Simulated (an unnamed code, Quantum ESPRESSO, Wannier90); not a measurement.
# Ballistic channels from Wannier functions: zigzag Pb chain, bond 2.90 Å, width 1.2 Å, part 2 of 5

Wanted: localised orbitals and the quantum conductance of this wire: zigzag Pb chain, bond 2.90 Å, width 1.2 Å.

Quantum ESPRESSO 7.5 and Wannier90 3.1.0; plane-wave DFT, PBE, PseudoDojo norm-conserving pseudopotentials; cross-check by the unnamed code with PAW datasets.

So far. Step 2 (Self-consistent run): The run needed 9 iterations to bring the estimated error under 1e-07 Ry; the largest force on any atom, held or free, is 0.64 eV/Å.

## (4) Neighbour list from wannier90 -pp

Level of this step: maximally localised Wannier functions and ballistic conductance; plane-wave DFT, PBE, PseudoDojo norm-conserving pseudopotentials (Wannier90).

The .win file sets projections and windows: states in the frozen window are kept exactly, the outer window gives room to disentangle.

Input file wan.win:

```
num_wann = 8
num_bands = 28
num_iter = 200
num_print_cycles = 20
conv_tol = 1e-8
conv_window = 5
guiding_centres = true
dis_num_iter = 1500
dis_conv_tol = 1e-8
dis_win_min = -12.4124
dis_win_max = 7.5876
dis_froz_max = 0.0876
search_shells = 120
fermi_energy = -1.4124

transport = true
transport_mode = bulk
one_dim_axis = z
dist_cutoff = 15.74
dist_cutoff_mode = one_dim
tran_win_min = -4.0
tran_win_max = 2.0
tran_energy_step = 0.02

bands_plot = true
bands_num_points = 96
begin kpoint_path
G 0.0 0.0 0.0 Z 0.0 0.0 0.5
end kpoint_path

begin projections
Pb:s;p
end projections

begin unit_cell_cart
ang
  9.0000000000 0.0000000000 0.0000000000
  0.0000000000 8.0000000000 0.0000000000
  0.0000000000 0.0000000000 5.2801515130
end unit_cell_cart

begin atoms_frac
  Pb -0.0666666667 0.0000000000 0.0000000000
  Pb 0.0666666667 0.0000000000 0.5000000000
end atoms_frac

mp_grid = 1 1 6
begin kpoints
  0.0 0.0 0.0000000000
  0.0 0.0 0.1666666667
  0.0 0.0 0.3333333333
  0.0 0.0 0.5000000000
  0.0 0.0 0.6666666667
  0.0 0.0 0.8333333333
end kpoints
```

On the command line:

```console
$ OMP_NUM_THREADS=1 wannier90.x -pp wan > wan.pp.log
```

The program printed:

```text
+---------------------------------------------------+
             |                                                   |
             |                   WANNIER90                       |
             |                                                   |
             +---------------------------------------------------+
             |                                                   |
             |        Welcome to the Maximally-Localized         |
             |        Generalized Wannier Functions code         |
             |                             |
             |                                                   |
             |                                                   |
             |  Wannier90 Developer Group:                       |
             |    Giovanni Pizzi    (EPFL)                       |
             |    Valerio Vitale    (Cambridge)                  |
             |    David Vanderbilt  (Rutgers University)         |
             |    Nicola Marzari    (EPFL)                       |
             |    Ivo Souza         (Universidad del Pais Vasco) |
             |    Arash A. Mostofi  (Imperial College London)    |
             |    Jonathan R. Yates (University of Oxford)       |
             |                                                   |
             |  For the full list of Wannier90 3.x authors,      |
             |  please check the code documentation and the      |
             |  README on the GitHub page of the code            |
             |                                                   |
             |                                                   |
             |  Please cite                                      |
             |                                                   |
             |  [ref] "Wannier90 as a community code:            |
             |        new features and applications",            |
             |        G. Pizzi et al., J. Phys. Cond. Matt. 32,  |
             |        165902 (2020).                             |
             |            |
             |                                                   |
             |  in any publications arising from the use of      |
             |  this code. For the method please cite            |
             |                                                   |
             |  [ref] "Maximally Localized Generalised Wannier   |
             |         Functions for Composite Energy Bands"     |
             |         N. Marzari and D. Vanderbilt              |
             |         Phys. Rev. B 56 12847 (1997)              |
             |                                                   |
             |  [ref] "Maximally Localized Wannier Functions     |
             |         for Entangled Energy Bands"               |
             |         I. Souza, N. Marzari and D. Vanderbilt    |
             |         Phys. Rev. B 65 035109 (2001)             |
             |                                                   |
             |                                                   |
             | Copyright (c) 1996-2020                           |
             |        The Wannier90 Developer Group and          |
             |        individual contributors                    |
             |                                                   |
             |      Release: 3.1.0        5th March    2020      |
             |                                                   |
             | This program is free software; you can            |
             | redistribute it and/or modify it under the terms  |
             | of the GNU General Public License as published by |
             | the Free Software Foundation; either version 2 of |
             | the License, or (at your option) any later version|
             |                                                   |
             | This program is distributed in the hope that it   |
             | will be useful, but WITHOUT ANY WARRANTY; without |
             | even the implied warranty of MERCHANTABILITY or   |
             | FITNESS FOR A PARTICULAR PURPOSE. See the GNU     |
             | General Public License for more details.          |
             |                                                   |
             | You should have received a copy of the GNU General|
             | Public License along with this program; if not,   |
             | write to the Free Software Foundation, Inc.,      |
             | 675 Mass Ave, Cambridge, MA 02139, USA.           |
             |                                                   |
             +---------------------------------------------------+
[date or host left out]
             +---------------------------------------------------+

 ******************************************************************************
 * -> Using CODATA 2006 constant values                                       *
 *    (                      *
 * -> Using Bohr value from CODATA                                            *
 ******************************************************************************

 Running in serial (with parallel executable)

                                    ------
                                    SYSTEM
                                    ------

                              Lattice Vectors (Ang)
                    a_1     9.000000   0.000000   0.000000
                    a_2     0.000000   8.000000   0.000000
                    a_3     0.000000   0.000000   5.280152

                   Unit Cell Volume:     380.17091  (Ang^3)

                        Reciprocal-Space Vectors (Ang^-1)
                    b_1     0.698132   0.000000   0.000000
                    b_2     0.000000   0.785398   0.000000
                    b_3     0.000000   0.000000   1.189963

 *----------------------------------------------------------------------------*
 |   Site       Fractional Coordinate          Cartesian Coordinate (Ang)     |
 +----------------------------------------------------------------------------+
 | Pb   1  -0.06667   0.00000   0.00000   |   -0.60000   0.00000   0.00000    |
 | Pb   2   0.06667   0.00000   0.50000   |    0.60000   0.00000   2.64008    |
 *----------------------------------------------------------------------------*
                                ------------
                                K-POINT GRID
                                ------------

             Grid size =  1 x  1 x  6      Total points =    6

 *---------------------------------- MAIN ------------------------------------*
 |  Number of Wannier Functions               :                 8             |
[...]
|  Use phases for initial projections        :                 F             |
 |  Iterations before starting guiding centres:                 0             |
 |  Iterations between using guiding centres  :                 1             |
 *----------------------------------------------------------------------------*
 *------------------------------- DISENTANGLE --------------------------------*
 |  Using band disentanglement                :                 T             |
 |  Total number of iterations                :              1500             |
 |  Mixing ratio                              :             0.500             |
 |  Convergence tolerence                     :         1.000E-08             |
 |  Convergence window                        :                 3             |
 *----------------------------------------------------------------------------*
 *-------------------------------- PLOTTING ----------------------------------*
 |  Plotting interpolated bandstructure       :                 T             |
 |   Number of K-path sections                :                 1             |
 |   Divisions along first K-path section     :                96             |
 |   Output format                            :           gnuplot             |
 |   Output mode                              :               s-k             |
 *----------------------------------------------------------------------------*
 |   K-space path sections:                                                   |
 |    From: G       0.000  0.000  0.000     To: Z       0.000  0.000  0.500   |
 *----------------------------------------------------------------------------*
 *------------------------------- TRANSPORT ----------------------------------*
 |  Transport mode                            :              bulk             |
 |   Hamiltonian from external files          :                 F             |
 |   System extended in                       :                 z             |
 |   Centre of the unit cell to which WF are translated (fract. coords):      |
 |                                       0.000000,    0.000000,    0.000000   |
 |  Fermi energy (eV)                         :            -1.412             |
 *----------------------------------------------------------------------------*

 *---------------------------------- K-MESH ----------------------------------*
 +----------------------------------------------------------------------------+
 |                    Distance to Nearest-Neighbour Shells                    |
 |                    ------------------------------------                    |
 |          Shell             Distance (Ang^-1)          Multiplicity         |
 |          -----             -----------------          ------------         |
 |             1                   0.198327                      2            |
 |             2                   0.396654                      2            |
 |             3                   0.594982                      2            |
 |             4                   0.698132                      2            |
 |             5                   0.725756                      4            |
 |             6                   0.785398                      2            |
 |             7                   0.793309                      2            |
 |             8                   0.802946                      4            |
 |             9                   0.810052                      4            |
 |            10                   0.879878                      4            |
 |            11                   0.917274                      4            |
 |            12                   0.985319                      4            |
 |            13                   0.991636                      2            |
 |            14                   1.050827                      4            |
 |            15                   1.056753                      4            |
 |            16                   1.069379                      8            |
[...]
|           113                   2.457446                      4            |
 |           114                   2.465436                      8            |
 |           115                   2.478067                      8            |
 |           116                   2.480209                      4            |
 |           117                   2.486160                      4            |
 |           118                   2.489252                      8            |
 |           119                   2.506172                      4            |
 |           120                   2.512736                      4            |
 +----------------------------------------------------------------------------+
 | The b-vectors are chosen automatically                                     |
 | SVD found small singular value, Rejecting this shell and trying the next   |
 | The following shells are used:   1,  4,  6                                 |
 +----------------------------------------------------------------------------+
 |                        Shell   # Nearest-Neighbours                        |
 |                        -----   --------------------                        |
 |                          1               2                                 |
 |                          4               2                                 |
 |                          6               2                                 |
 +----------------------------------------------------------------------------+
 | Completeness relation is fully satisfied [Eq. (B1), PRB 56, 12847 (1997)]  |
 +----------------------------------------------------------------------------+
 |                  b_k Vectors (Ang^-1) and Weights (Ang^2)                  |
 |                  ----------------------------------------                  |
 |            No.         b_k(x)      b_k(y)      b_k(z)        w_b           |
 |            ---        --------------------------------     --------        |
 |             1         0.000000    0.000000    0.198327    12.711756        |
 |             2         0.000000    0.000000   -0.198327    12.711756        |
 |             3         0.698132    0.000000    0.000000     1.025877        |
 |             4        -0.698132    0.000000    0.000000     1.025877        |
 |             5         0.000000    0.785398    0.000000     0.810569        |
 |             6         0.000000   -0.785398    0.000000     0.810569        |
 +----------------------------------------------------------------------------+
 |                           b_k Directions (Ang^-1)                          |
 |                           -----------------------                          |
 |            No.           x           y           z                         |
 |            ---        --------------------------------                     |
 |             1         0.000000    0.000000    0.198327                     |
 |             2         0.698132    0.000000    0.000000                     |
 |             3         0.000000    0.785398    0.000000                     |
 +----------------------------------------------------------------------------+

 *============================================================================*

 Starting a new Wannier90 calculation ...

 Exiting... wan.nnkp written.
```

## (5) Overlaps and projections

pw2wannier90.x computes the overlaps between neighbouring k-points and the projections.

Input file wan.p2w.in:

```
&inputpp
  prefix = 'nscf'
  outdir = './out'
  seedname = 'wan'
  write_mmn = .true.
  write_amn = .true.
  write_unk = .false.
/
```

On the command line:

```console
$ OMP_NUM_THREADS=1 mpirun -n 2 pw2wannier90.x -in wan.p2w.in > wan.p2w.out
```

The program printed:

```text
[banner, memory and clock lines left out]
Program PW2WANNIER v.7.5 starts

          URL

     Reading nscf_save data

     ./out/nscf.save/

     IMPORTANT: XC functional enforced from input :
     Exchange-correlation= PBE
                           (   1   4   3   4   0   0   0)
     Any further DFT definition will be discarded
     Please, verify this is what you really want

     Reading collected, re-writing distributed wavefunctions

      Spin CASE ( default = unpolarized )

  Wannier mode is: standalone

  -----------------
  *** Reading nnkp
  -----------------

  Checking info from wannier.nnkp file

  - Real lattice is ok
  - Reciprocal lattice is ok
  - K-points are ok
  - Number of wannier functions is ok (  8)
  - All guiding functions are given

  Projections:
   -0.066670    0.000000    0.000000  0  1  1    1.000000
   -0.066670    0.000000    0.000000  1  1  1    1.000000
   -0.066670    0.000000    0.000000  1  2  1    1.000000
   -0.066670    0.000000    0.000000  1  3  1    1.000000
    0.066670    0.000000    0.293342  0  1  1    1.000000
    0.066670    0.000000    0.293342  1  1  1    1.000000
    0.066670    0.000000    0.293342  1  2  1    1.000000
    0.066670    0.000000    0.293342  1  3  1    1.000000

  Reading data about k-point neighbours

  All neighbours are found

  Opening pp-files

  *** Compute  A projections

  Number of local k points =        6
       1       2       3       4       5       6
  AMN calculated

  ---------------
  *** Compute  M
  ---------------

  Number of local k points =        6
       1       2       3       4       5       6
  MMN calculated

  *** Orbital terms are not computed

  *** SHC terms are not computed

  ----------------
  *** Write bands
  ----------------

  *** Plot info is not printed

  *** Parity info is not printed

  ------------
  *** Stop pp
  ------------

     Internal routines:
```

[end of part 2 of 5]

[Logs are printed without paths, hosts, clocks, repeated set-up lines and the standing remarks that a program may print on its own settings, such as how far it seeks lower states.]

[Hosts, paths, dates, database ids (printed as entryN), source tags and the programs' standing remarks are cut or masked in the printed files.]

[Maps of the electrostatic potential energy from the unnamed code leave out the sawtooth potential of an applied field or a dipole correction, so their vacuum need not be flat; planar profiles and work functions include it.]
